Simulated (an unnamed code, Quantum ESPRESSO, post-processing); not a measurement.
Computed results, one entry a study.

```cif
data_li5al13f5
_symmetry_space_group_name_H-M 'P 1'
_symmetry_Int_Tables_number 1
_cell_length_a 2.8567
_cell_length_b 2.8567
_cell_length_c 36.8400
_cell_angle_alpha 90.000
_cell_angle_beta 90.000
_cell_angle_gamma 90.000
_cell_volume 300.64
loop_
_atom_site_label
_atom_site_type_symbol
_atom_site_fract_x
_atom_site_fract_y
_atom_site_fract_z
_atom_site_occupancy
Al1 Al 0.00000 0.00000 0.00000 1
Al2 Al 0.50000 0.50000 0.05483 1
Al3 Al 0.00000 0.00000 0.10966 1
Al4 Al 0.50000 0.50000 0.16450 1
Al5 Al 0.00000 0.00000 0.21933 1
Al6 Al 0.50000 0.50000 0.27416 1
F7 F 0.50000 0.50000 0.33659 1
Li8 Li 0.00000 0.00000 0.33659 1
F9 F 0.00000 0.00000 0.39088 1
Li10 Li 0.50000 0.50000 0.39088 1
F11 F 0.50000 0.50000 0.44517 1
Li12 Li 0.00000 0.00000 0.44517 1
F13 F 0.00000 0.00000 0.49946 1
Li14 Li 0.50000 0.50000 0.49946 1
F15 F 0.50000 0.50000 0.55375 1
Li16 Li 0.00000 0.00000 0.55375 1
Al17 Al 0.50000 0.50000 0.61618 1
Al18 Al 0.00000 0.00000 0.67101 1
Al19 Al 0.50000 0.50000 0.72584 1
Al20 Al 0.00000 0.00000 0.78067 1
Al21 Al 0.50000 0.50000 0.83550 1
Al22 Al 0.00000 0.00000 0.89034 1
Al23 Al 0.50000 0.50000 0.94517 1
_calc_subject 'Ballistic transmission: 5 layers of LiF(001) between Al(100) leads'
_calc_method 'plane-wave DFT, PBE, GBRV ultrasoft pseudopotentials (and 2 further levels or steps)'
_calc_program 'Quantum ESPRESSO 7.5, the unnamed code and post-processing'
_calc_settings_of_one_run 'cutoff 40 Ry, smearing, Marzari-Vanderbilt smearing, smearing width 0.01 Ry, SCF threshold 1.00e-7 Ry, gbrv-pbe-1.5 potentials, 8×8×1 k-mesh, mpi ranks 2, pools 2, omp threads 1, 5 layers'
_calc_notes 'This run has no spin polarisation although its electron count is odd. The geometry is as built, not relaxed, and the leads are short.'
_calc_conductance_by_pwcond_in_doubt '3.7e-7 G₀'
_calc_conductance_by_dft '3.2e-7 G₀'
```

Measured cost of this study's runs, whether or not they are used above (PBE, Li5Al13F5, 23 atoms), on shared hosts:

| program | run | k-mesh | cutoff | hardware | runs | wall time |
| --- | --- | --- | --- | --- | --- | --- |
| unnamed code | SCF and transmission | 8×8×1 | 420 eV | 2 threads of Arm Neoverse V2 | 1 | 30 s |

Each time is that of one step. Some steps read the files of earlier runs, which need not all be listed here.

[Logs are printed without paths, hosts, clocks, repeated set-up lines and the standing remarks that a program may print on its own settings, such as how far it seeks lower states.]

[Hosts, paths, dates, database ids (printed as entryN), source tags and the programs' standing remarks are cut or masked in the printed files.]

[Maps of the electrostatic potential energy from the unnamed code leave out the sawtooth potential of an applied field or a dipole correction, so their vacuum need not be flat; planar profiles and work functions include it.]
